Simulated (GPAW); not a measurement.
# Core-hole calculation of the P K edge in P (Cmce), part 2 of 3

Aim: the dependence of the P K near-edge features of P (Cmce) on volume.

GPAW 26.7.0; X-ray absorption from dipole matrix elements to empty bands, plane-wave PAW PBE.

So far. Step 2 (The field without a hole): The mesh shows a gap of only 0.16 eV, so the system is treated as a metal and the core electron is put at the Fermi level (neutral cell).

**4. Spectrum with XCH, P atom 1**

The holes are 5.5 Å apart. In GPAW the data set carries the hole's charge, so charge=0 means a charged cell and charge=-1 a neutral one. The excited electron is kept in the cell, where it fills the lowest empty states and screens the hole. After the field has converged, empty bands are computed with the density fixed and the dipole matrix elements are summed.

The absorber has 2 P at 2.22 Å and 1 P at 2.24 Å (distorted pyramidal, site symmetry m).

Contents of xas.py:

```python
import numpy as np
from ase import Atoms
from ase.parallel import parprint, paropen
from gpaw import GPAW, PW, FermiDirac, Mixer, MixerDif, setup_paths
from gpaw.test import gen
setup_paths.insert(0, '.')
gen('P', name='fch1s', xcname='PBE', corehole=(1, 0, 1), write_xml=True)
from gpaw.mpi import world
world.barrier()

atoms = Atoms('P8',
    cell=[[3.3164, 0, 4.3793],
     [-3.3164, 0, 4.3793],
     [1.6582, -5.242, 0]],
    scaled_positions=[[0.51047, 0.90885, 0.79676],
     [0.01047, 0.40885, 0.79676],
     [0.90885, 0.01047, 0.20324],
     [0.40885, 0.51047, 0.20324],
     [0.48953, 0.09115, 0.20324],
     [0.98953, 0.59115, 0.20324],
     [0.09115, 0.98953, 0.79676],
     [0.59115, 0.48953, 0.79676]],
    pbc=True)
atoms.calc = calc = GPAW(legacy_gpaw=True, mode=PW(430), xc='PBE', setups={0: 'fch1s'},
    kpts={'size': (3, 3, 3), 'gamma': True}, occupations=FermiDirac(0.1),
    charge=-1, mixer=Mixer(0.1, 5, 50), maxiter=150,
    convergence={'density': 0.0001}, txt='scf.txt')
energy = atoms.get_potential_energy() + calc.get_reference_energy()
ef = calc.get_fermi_level()
out = dict(energy=energy, fermi=ef, forces=atoms.get_forces().tolist())
parprint(f'all-electron energy {energy:.4f} eV, Fermi level {ef:.4f} eV')
ev = np.array([[calc.get_eigenvalues(k, s) for k in range(len(calc.get_ibz_k_points()))] for s in range(calc.get_number_of_spins())])
out['homo'], out['lumo'], out['counts'] = ev[ev < ef].max(), ev[ev > ef].min(), sorted(set((ev < ef).sum((0, 2)).tolist()))
out['filled'] = (ev[:, 0] < ef).sum(1).tolist()

from ase.units import Ha
from gpaw.xas import dipole_matrix_elements
nb = int(calc.get_number_of_electrons() / 2) + 94
top, nb = nb, nb + 8 + nb // 12
nscf = calc.fixed_density(kpts={'size': (4, 4, 4), 'gamma': True}, nbands=nb,
    convergence={'bands': top, 'eigenstates': 1e-5}, maxiter=60, txt='nscf.txt')
cell = atoms.cell.array
ops = [cell.T @ U.T @ np.linalg.inv(cell.T) for U in nscf.wfs.kd.symmetry.op_scc]
E = np.arange(-6, 34, 0.1)
fwhm = np.interp(E, [4, 25], [0.9, 3.5])
Y, X, zero, highest = 0, 0, 1e9, 1e9
for spin in range(nscf.get_number_of_spins()):
    wfs = nscf.wfs
    A = dipole_matrix_elements(wfs.setups[0])
    eps = np.zeros((wfs.kd.nibzkpts, nb))
    d = np.zeros((3, A.shape[1], wfs.kd.nibzkpts, nb), complex)
    for kpt in wfs.kpt_u:
        if kpt.s == spin and 0 in kpt.P_ani:
            eps[kpt.k] = kpt.eps_n * Ha
            d[:, :, kpt.k] = (kpt.weight * wfs.nspins / 2) ** 0.5 * np.inner(A, kpt.P_ani[0])
    world.sum(eps)
    world.sum(d)
    T = np.einsum('amkn,bmkn->abkn', d, d.conj()).real
    T = sum(np.einsum('ai,ijkn,bj->abkn', R, T, R) for R in ops) / len(ops)
    empty = eps > ef
    zero, highest = min(zero, eps[empty].min()), min(highest, eps[:, top - 1].min())
    lines = [(eps, T, empty)] if spin == 0 else lines + [(eps, T, empty)]
for eps, T, empty in lines:
    f = np.einsum('aakn->akn', T).reshape(3, -1)
    x = eps.ravel() - zero
    w = np.interp(x, E, fwhm) / 2.35482
    g = np.exp(-0.5 * ((E[:, None] - x) / w) ** 2) / (w * (2 * np.pi) ** 0.5)
    Y = Y + (f * empty.ravel()) @ g.T
    X = X + (f * ~empty.ravel()) @ g.T
out.update(E=E.round(2).tolist(), xas=Y.tolist(), xes=X.tolist(), zero=zero, valid=highest - zero, nk=len(eps), nb=nb)
for i in range(0, len(E), 10):
    parprint(f'{E[i]:7.2f}', *(f'{v:10.3e}' for v in Y[:, i]))
import json
with paropen('out.json', 'w') as f:
    json.dump(out, f)
```

Started as:

```console
$ OMP_NUM_THREADS=1 mpirun -n 2 gpaw python xas.py
```

Numbers of over 12 decimals in the logs are rounded to 6 here.

Output:

```text
Input parameters:
  charge: -1
  convergence: {density: 0.0001}
  kpts: {gamma: True,
         size: (3, 3, 3)}
  maxiter: 150
  mixer: {backend: pulay,
          beta: 0.1,
          method: separate,
          nmaxold: 5,
          weight: 50}
  mode: {ecut: 430.0,
         name: pw}
  occupations: {fixmagmom: False,
                name: fermi-dirac,
                width: 0.1}
  setups: {0: fch1s}
  xc: PBE

Initialize ...

[... PAW data sets ...]

Reference energy: -72257.281385  # eV

Spin-paired calculation

[... convergence settings ...]
Symmetries present (total): 1
  [... symmetry matrices ...]

27 k-points: 3 x 3 x 3 Monkhorst-Pack grid
14 k-points in the irreducible part of the Brillouin zone
       k-points in crystal coordinates                weights
   0:     0.00000000    0.00000000    0.00000000          1/27
   1:     0.00000000    0.00000000    0.33333333          2/27
   2:     0.00000000    0.33333333   -0.33333333          2/27
   3:     0.00000000    0.33333333    0.00000000          2/27
   4:     0.00000000    0.33333333    0.33333333          2/27
   5:     0.33333333   -0.33333333   -0.33333333          2/27
   6:     0.33333333   -0.33333333    0.00000000          2/27
   7:     0.33333333   -0.33333333    0.33333333          2/27
   8:     0.33333333    0.00000000   -0.33333333          2/27
   9:     0.33333333    0.00000000    0.00000000          2/27
          ...
  13:     0.33333333    0.33333333    0.33333333          2/27

Wave functions: Plane wave expansion
  Cutoff energy: 430.000 eV
  Number of coefficients (min, max): 3078, 3100
  Pulay-stress correction: 0.000000 eV/Ang^3 (de/decut=0.000000)
  Using FFTW library
  Wavefunction extrapolation:
    Improved wavefunction reuse through dual PAW basis

Occupation numbers: Fermi-Dirac:
  width: 0.1000  # eV

Eigensolver
   Davidson(niter=2)

Densities:
  Coarse grid: 27*27*27 grid
  Fine grid: 54*54*54 grid
  Total Charge: 0.000000

Density mixing:
  Method: separate
  Backend: pulay
  Linear mixing parameter: 0.1
  old densities: 5
  Width of damping distribution: 1.1
  Damping of long wavelength oscillations: 50

[... Hamiltonian set-up ...]
Number of atoms: 8
Number of atomic orbitals: 32
Number of bands in calculation: 29
Number of valence electrons: 41
Bands to converge: occupied

... initialized

Initializing position-dependent things.

Density initialized from atomic densities
Creating initial wave functions:
  29 bands from LCAO basis set

                 P

           P
             P       P
       P       P
                 P

           P

Atomic positions and initial magnetic moments

Positions:
   0 P     -0.000000   -4.176616    6.215628    ( 0.0000,  0.0000,  0.0000)
   1 P      0.000000   -4.176616    1.836328    ( 0.0000,  0.0000,  0.0000)
   2 P      3.316400   -1.065384    4.025978    ( 0.0000,  0.0000,  0.0000)
   3 P      0.000000   -1.065384    4.025978    ( 0.0000,  0.0000,  0.0000)
   4 P      1.658200   -1.065384    2.542972    ( 0.0000,  0.0000,  0.0000)
   5 P      1.658200   -1.065384    6.922272    ( 0.0000,  0.0000,  0.0000)
   6 P     -1.658200   -4.176616    4.732622    ( 0.0000,  0.0000,  0.0000)
   7 P      1.658200   -4.176616    4.732622    ( 0.0000,  0.0000,  0.0000)

Unit cell:
           periodic     x           y           z      points  spacing
  1. axis:    yes    3.316400    0.000000    4.379300    27     0.1899
  2. axis:    yes   -3.316400    0.000000    4.379300    27     0.1899
  3. axis:    yes    1.658200   -5.242000    0.000000    27     0.1941

  Lengths:   5.493339   5.493339   5.498017
  Angles:  100.490915  79.509085  74.272564

Effective grid spacing dv^(1/3) = 0.1978

iter:   1   -54.142129
iter:   2   -53.012986   -1.28  -0.93
iter:   3   -52.112817   -1.47  -1.01
iter:   4   -52.091484   -2.80  -1.20
iter:   5   -52.082131   -2.78  -1.35
iter:   6   -52.083943c  -2.96  -2.12
iter:   7   -52.073336c  -3.77  -2.23
iter:   8   -52.072866c  -4.65  -2.54
iter:   9   -52.072832c  -4.73  -2.64
iter:  10   -52.072623c  -5.12  -3.02
iter:  11   -52.072569c  -5.88  -3.28
iter:  12   -52.072578c  -6.53  -3.56
iter:  13   -52.072570c  -7.23  -3.73
iter:  14   -52.072565c  -7.41c -3.85
iter:  15   -52.072564c  -7.86c -3.99
iter:  16   -52.072566c  -7.95c -4.04c

Converged after 16 iterations.

Dipole moment: (-0.332957, 0.140750, 0.449247) |e|*Ang

Energy contributions relative to reference atoms: (reference = -72257.281385)

Kinetic:        +60.359256
Potential:      -59.818817
External:        +0.000000
XC:             -52.303082
Entropy (-ST):   -0.106436
Local:           -0.256705
SIC:             +0.000000
--------------------------
Free energy:    -52.125784
Extrapolated:   -52.072566

Showing only first 2 kpts
 Kpt  Band  Eigenvalues  Occupancy
  0    18      4.67115    2.00000
  0    19      5.16907    2.00000
  0    20      7.01184    0.57171
  0    21      7.40600    0.01542

  1    18      4.52145    2.00000
  1    19      6.17061    1.99889
  1    20      6.95412    0.83239
[...]
Fermi level: 6.92028

No gap
No difference between direct/indirect transitions

Forces in eV/Ang:
  0 P    -0.02796    0.03904    0.46513
  1 P     0.00485    0.26114    0.34658
  2 P     0.11816   -0.33470    0.36393
  3 P    -0.12529   -0.29369    0.43342
  4 P    -0.04056   -0.33556   -0.01871
  5 P     0.02626   -0.22470   -0.24004
  6 P    -0.64841    0.47210   -0.62127
  7 P     0.69297    0.41632   -0.72919
Scalar-relativistic atomic PBE calculation for P (Phosphorus, Z=15)
Core hole in 1s state (1s occupation: 1.0)
450 radial gridpoints.
|------------------------------------------------|
|------------------------------------------------|
[... the atom generator's iteration count ...]

Energy contributions:
-------------------------
Kinetic:     +262.827971
XC:           -18.802338
Potential:   -506.301350
-------------------------
Total:       -262.275717

state      eigenvalue         ekin         rmax
-----------------------------------------------
1s^1.0 :   -82.638549   110.566952        0.067
2s^2.0 :    -7.880838    17.711957        0.400
2p^6.0 :    -6.208215    17.410471        0.328
3s^2.0 :    -0.985623     2.830847        1.423
3p^3.0 :    -0.622564     2.237529        1.549
-----------------------------------------------
(units: Bohr and Hartree)

Generating PAW setup
Kinetic energy of the core from tauc = 251.042791
Cutoffs:
rc(s)=1.800
rc(p)=1.800
rc(d)=1.800
rc(vbar)=1.620
rc(comp)=1.800
rc(nct)=1.800

Kinetic energy of the core states: 250.453690
Charge: 1.0
Core electrons: 9.0
Valence electrons: 5.0
Pseudo-core charge: 0.080239
Shape function alpha=3.086
Pseudo-electron charge 5.484265
state    eigenvalue         norm
--------------------------------
3s(2) :    -0.985623     1.194581
*s    :     0.014377
3p(3) :    -0.622564     1.004954
*p    :     0.377436
*d    :     0.000000
--------------------------------

Diagonalizing with gridspacing h=0.050

state   all-electron     PAW
-------------------------------
3s:      -0.985623    -0.986051
3p:      -0.622564    -0.622827
*d:                   -0.149877
*f:                   -0.018076
-------------------------------
all-electron energy -72309.3540 eV, Fermi level 6.9203 eV
[...]
31.00  2.311e-06  2.455e-06  2.192e-06
  32.00  2.417e-06  2.650e-06  2.372e-06
  33.00  2.411e-06  2.821e-06  2.466e-06
```

The job ended after 2.9 min (2 MPI ranks of Arm Neoverse V1, shared host; peak memory 0.39 GiB).

The P K spectrum, P atom 1, excited-electron core hole (neutral cell) (energy from the lowest empty level; intensity scaled to a mean of 1 over the first 20 eV; polarised curves are means over the symmetry-equivalent atoms):

| E (eV) | isotropic | ε ∥ x | ε ∥ y | ε ∥ z |
| --- | --- | --- | --- | --- |
| -2.00 | 0.00 | 0.00 | 0.00 | 0.00 |
| -1.25 | 0.00 | 0.00 | 0.00 | 0.00 |
| -0.50 | 0.30 | 0.39 | 0.19 | 0.32 |
| 0.25 | 1.96 | 2.28 | 1.61 | 2.00 |
| 1.00 | 2.71 | 3.22 | 2.38 | 2.52 |
| 1.75 | 2.27 | 2.68 | 1.79 | 2.34 |
| 2.50 | 1.44 | 1.47 | 1.40 | 1.45 |
| 3.25 | 1.34 | 1.36 | 1.13 | 1.52 |
| 4.00 | 0.78 | 0.86 | 0.79 | 0.69 |
| 4.75 | 0.69 | 0.73 | 0.77 | 0.57 |
| 5.50 | 0.71 | 0.60 | 0.77 | 0.76 |
| 6.25 | 0.74 | 0.61 | 0.79 | 0.83 |
| 7.00 | 0.67 | 0.60 | 0.75 | 0.67 |
| 7.75 | 0.68 | 0.70 | 0.71 | 0.62 |
| 8.50 | 0.69 | 0.73 | 0.68 | 0.64 |
| 9.25 | 0.69 | 0.72 | 0.67 | 0.69 |
| 10.00 | 0.81 | 0.78 | 0.83 | 0.84 |
| 10.75 | 0.90 | 0.82 | 1.01 | 0.87 |
| 11.50 | 0.86 | 0.83 | 0.95 | 0.80 |
| 12.25 | 0.84 | 0.88 | 0.84 | 0.81 |
| 13.00 | 0.86 | 0.90 | 0.83 | 0.84 |
| 13.75 | 0.83 | 0.87 | 0.79 | 0.84 |
| 14.50 | 0.81 | 0.85 | 0.72 | 0.88 |
| 15.25 | 0.84 | 0.86 | 0.71 | 0.97 |
| 16.00 | 0.88 | 0.89 | 0.75 | 1.00 |
| 16.75 | 0.88 | 0.90 | 0.81 | 0.92 |
| 17.50 | 0.84 | 0.88 | 0.86 | 0.79 |
| 18.25 | 0.80 | 0.83 | 0.88 | 0.71 |
| 19.00 | 0.78 | 0.78 | 0.87 | 0.70 |
| 19.75 | 0.77 | 0.78 | 0.82 | 0.71 |
| 20.50 | 0.76 | 0.81 | 0.76 | 0.72 |
| 21.25 | 0.75 | 0.82 | 0.71 | 0.74 |
| 22.00 | 0.73 | 0.78 | 0.68 | 0.74 |
| 22.75 | 0.70 | 0.71 | 0.65 | 0.73 |
| 23.50 | 0.66 | 0.64 | 0.62 | 0.71 |
| 24.25 | 0.63 | 0.60 | 0.59 | 0.70 |
| 25.00 | 0.62 | 0.60 | 0.56 | 0.69 |
| 25.75 | 0.62 | 0.61 | 0.55 | 0.69 |
| 26.50 | 0.61 | 0.62 | 0.54 | 0.68 |
| 27.25 | 0.59 | 0.61 | 0.53 | 0.64 |
| 28.00 | 0.56 | 0.57 | 0.53 | 0.58 |
| 28.75 | 0.54 | 0.54 | 0.54 | 0.53 |

Main maxima below 24 eV (height): 1.1 eV (2.73), 6.0 eV (0.76), 10.8 eV (0.90) and 16.3 eV (0.89). A K edge sees empty p states on the absorber.

The total-energy difference is 2156.40 eV. One term is added: -15.96 eV, since the hole is spin-paired here and a spin-polarised one costs that much less in the free atom (computed apart). The photon energy is then 2140.44 eV. The functional leaves an error of a few eV in such absolute values.

**5. Supercell without a hole, the energy reference**

The cell changes for the next run, so it gets a reference energy of its own.

The cell differs from the one that the last finished run ended in (a 5.493 → 5.323 Å, b 5.493 → 5.323 Å, c 5.498 → 5.328 Å).

Contents of scf.py:

```python
import numpy as np
from ase import Atoms
from ase.parallel import parprint, paropen
from gpaw import GPAW, PW, FermiDirac, Mixer, MixerDif, setup_paths
from gpaw.test import gen
setup_paths.insert(0, '.')
gen('P', name='nch1s', xcname='PBE', corehole=(1, 0, 0), write_xml=True)
from gpaw.mpi import world
world.barrier()

atoms = Atoms('P8',
    cell=[[3.21376441, 0, 4.2437699],
     [-3.21376441, 0, 4.2437699],
     [1.60688221, -5.07977115, 0]],
    scaled_positions=[[0.51047, 0.90885, 0.79676],
     [0.01047, 0.40885, 0.79676],
     [0.90885, 0.01047, 0.20324],
     [0.40885, 0.51047, 0.20324],
     [0.48953, 0.09115, 0.20324],
     [0.98953, 0.59115, 0.20324],
     [0.09115, 0.98953, 0.79676],
     [0.59115, 0.48953, 0.79676]],
    pbc=True)
atoms.calc = calc = GPAW(legacy_gpaw=True, mode=PW(430), xc='PBE', setups={0: 'nch1s'},
    kpts={'size': (3, 3, 3), 'gamma': True}, occupations=FermiDirac(0.1),
    charge=0, mixer=Mixer(0.1, 5, 50), maxiter=150,
    convergence={'density': 0.0001}, txt='scf.txt')
energy = atoms.get_potential_energy() + calc.get_reference_energy()
ef = calc.get_fermi_level()
out = dict(energy=energy, fermi=ef, forces=atoms.get_forces().tolist())
parprint(f'all-electron energy {energy:.4f} eV, Fermi level {ef:.4f} eV')
ev = np.array([[calc.get_eigenvalues(k, s) for k in range(len(calc.get_ibz_k_points()))] for s in range(calc.get_number_of_spins())])
out['homo'], out['lumo'], out['counts'] = ev[ev < ef].max(), ev[ev > ef].min(), sorted(set((ev < ef).sum((0, 2)).tolist()))
out['filled'] = (ev[:, 0] < ef).sum(1).tolist()
import json
with paropen('out.json', 'w') as f:
    json.dump(out, f)
```

Started as:

```console
$ OMP_NUM_THREADS=1 mpirun -n 2 gpaw python scf.py
```

Output:

```text
Input parameters:
  convergence: {density: 0.0001}
  kpts: {gamma: True,
         size: (3, 3, 3)}
  maxiter: 150
  mixer: {backend: pulay,
          beta: 0.1,
          method: separate,
          nmaxold: 5,
          weight: 50}
  mode: {ecut: 430.0,
         name: pw}
  occupations: {fixmagmom: False,
                name: fermi-dirac,
                width: 0.1}
  setups: {0: nch1s}
  xc: PBE

Initialize ...

[...]
--------------------------------
3s(2) :    -0.513310     1.123125
*s    :     0.486690
3p(3) :    -0.202354     1.007558
*p    :     0.797646
*d    :     0.000000
--------------------------------

Diagonalizing with gridspacing h=0.050

state   all-electron     PAW
-------------------------------
3s:      -0.513310    -0.513614
3p:      -0.202354    -0.202609
*d:                    0.037583
*f:                    0.071811
-------------------------------
all-electron energy -74465.1408 eV, Fermi level 7.7124 eV
[key lines of the parts left out:]
Converged after 13 iterations.
Dipole moment: (-0.000000, -0.000000, 0.000000) |e|*Ang
Free energy:    -41.844729
Fermi level: 7.71238
```

The job ended after 17 s (2 MPI ranks; peak memory 0.21 GiB; 33 s of CPU time).

Reference energy: -74465.141 eV with the cores included.

**6. Spectrum with XCH, P atom 1**

Shorter bonds are expected to push antibonding states and scattering resonances up, and longer ones down; the cell is scaled to test that.

Changed against the first core-hole run: volume scale from 1 to 0.91.

Changes to xas.py since step 4:

```diff
@@ -11,5 +11,5 @@
 atoms = Atoms('P8',
-    cell=[[3.3164, 0, 4.3793],
-     [-3.3164, 0, 4.3793],
-     [1.6582, -5.242, 0]],
+    cell=[[3.21376441, 0, 4.2437699],
+     [-3.21376441, 0, 4.2437699],
+     [1.60688221, -5.07977115, 0]],
     scaled_positions=[[0.51047, 0.90885, 0.79676],
@@ -37,3 +37,3 @@
 from gpaw.xas import dipole_matrix_elements
-nb = int(calc.get_number_of_electrons() / 2) + 94
+nb = int(calc.get_number_of_electrons() / 2) + 85
 top, nb = nb, nb + 8 + nb // 12
```

Started as:

```console
$ OMP_NUM_THREADS=1 mpirun -n 2 gpaw python xas.py
```

Output:

```text
Input parameters:
  charge: -1
  convergence: {density: 0.0001}
  kpts: {gamma: True,
         size: (3, 3, 3)}
  maxiter: 150
  mixer: {backend: pulay,
          beta: 0.1,
          method: separate,
          nmaxold: 5,
          weight: 50}
  mode: {ecut: 430.0,
         name: pw}
  occupations: {fixmagmom: False,
                name: fermi-dirac,
                width: 0.1}
  setups: {0: fch1s}
  xc: PBE

[...]
*p    :     0.377436
*d    :     0.000000
--------------------------------

Diagonalizing with gridspacing h=0.050

state   all-electron     PAW
-------------------------------
3s:      -0.985623    -0.986051
3p:      -0.622564    -0.622827
*d:                   -0.149877
*f:                   -0.018076
-------------------------------
all-electron energy -72308.7458 eV, Fermi level 8.0184 eV
[...]
32.00  2.130e-06  2.278e-06  2.013e-06
  33.00  2.221e-06  2.357e-06  2.122e-06
[key lines of the parts left out:]
Converged after 16 iterations.
Dipole moment: (-0.338323, 0.101835, 0.473048) |e|*Ang
Free energy:    -51.514833
Fermi level: 8.01839
```

Elapsed: 2.5 min, on 2 MPI ranks; peak memory 0.36 GiB.

| E (eV) | first run | this run |
| --- | --- | --- |
| -2.0 | 0.00 | 0.00 |
| -1.0 | 0.02 | 0.01 |
| 0.0 | 1.38 | 1.12 |
| 1.0 | 2.71 | 2.30 |
| 2.0 | 1.89 | 1.85 |
| 3.0 | 1.47 | 1.44 |
| 4.0 | 0.78 | 0.89 |
| 5.0 | 0.67 | 0.73 |
| 6.0 | 0.76 | 0.82 |
| 7.0 | 0.67 | 0.77 |
| 8.0 | 0.69 | 0.72 |
| 9.0 | 0.68 | 0.68 |
| 10.0 | 0.81 | 0.68 |
| 11.0 | 0.89 | 0.85 |
| 12.0 | 0.84 | 0.87 |
| 13.0 | 0.86 | 0.85 |
| 14.0 | 0.82 | 0.88 |
| 15.0 | 0.83 | 0.86 |
| 16.0 | 0.88 | 0.87 |
| 17.0 | 0.87 | 0.92 |
| 18.0 | 0.82 | 0.92 |
| 19.0 | 0.78 | 0.86 |
| 20.0 | 0.77 | 0.81 |
| 21.0 | 0.76 | 0.78 |
| 22.0 | 0.73 | 0.76 |
| 23.0 | 0.68 | 0.73 |
| 24.0 | 0.64 | 0.68 |
| 25.0 | 0.62 | 0.63 |
| 26.0 | 0.62 | 0.61 |
| 27.0 | 0.60 | 0.62 |
| 28.0 | 0.56 | 0.63 |

The scaled spectrum changes by 11 % r.m.s. The highest intensity below 16 eV goes from 1.1 eV (2.73) to 1.3 eV (2.38).

The photon energy of the zero moves by -0.01 eV.

**7. Reference energy of the supercell**

The cell changes for the next run, so it gets a reference energy of its own.

The cell differs from the one that the last finished run ended in (a 5.323 → 5.548 Å, b 5.323 → 5.548 Å, c 5.328 → 5.552 Å).

Changes to scf.py since step 5:

```diff
@@ -11,5 +11,5 @@
 atoms = Atoms('P8',
-    cell=[[3.21376441, 0, 4.2437699],
-     [-3.21376441, 0, 4.2437699],
-     [1.60688221, -5.07977115, 0]],
+    cell=[[3.34923778, 0, 4.42266223],
+     [-3.34923778, 0, 4.42266223],
+     [1.67461889, -5.29390437, 0]],
     scaled_positions=[[0.51047, 0.90885, 0.79676],
```

Started as:

```console
$ OMP_NUM_THREADS=1 mpirun -n 2 gpaw python scf.py
```

Output:

```text
Input parameters:
  convergence: {density: 0.0001}
  kpts: {gamma: True,
         size: (3, 3, 3)}
  maxiter: 150
  mixer: {backend: pulay,
          beta: 0.1,
          method: separate,
          nmaxold: 5,
          weight: 50}
  mode: {ecut: 430.0,
         name: pw}
  occupations: {fixmagmom: False,
                name: fermi-dirac,
                width: 0.1}
  setups: {0: nch1s}
  xc: PBE

Initialize ...

[...]
--------------------------------
3s(2) :    -0.513310     1.123125
*s    :     0.486690
3p(3) :    -0.202354     1.007558
*p    :     0.797646
*d    :     0.000000
--------------------------------

Diagonalizing with gridspacing h=0.050

state   all-electron     PAW
-------------------------------
3s:      -0.513310    -0.513614
3p:      -0.202354    -0.202609
*d:                    0.037583
*f:                    0.071811
-------------------------------
all-electron energy -74465.8016 eV, Fermi level 6.3154 eV
[key lines of the parts left out:]
Converged after 14 iterations.
Dipole moment: (-0.000000, -0.000000, 0.000000) |e|*Ang
Free energy:    -42.499092
Fermi level: 6.31538
```

Wall time 17 s (2 MPI ranks); peak memory 0.21 GiB; 35 s of CPU time.

Reference energy: -74465.802 eV with the cores included.

[end of part 2 of 3]

[Banner, clock and machine lines of the logs are left out without a mark of their own.]

[Logs are printed without paths, hosts, clocks, repeated set-up lines and the standing remarks that a program may print on its own settings, such as how far it seeks lower states.]

[Hosts, paths, dates, database ids (printed as entryN), source tags and the programs' standing remarks are cut or masked in the printed files.]

[Lists of maxima count a maximum above −3 eV only where it reaches 4 % of the highest in the window and stands out from its surroundings by 2 % of it (1.5 % where it reaches 55 %); shoulders and weaker maxima are passed over, and of the rest the first, up to two pre-edge ones and the few strongest are named.]
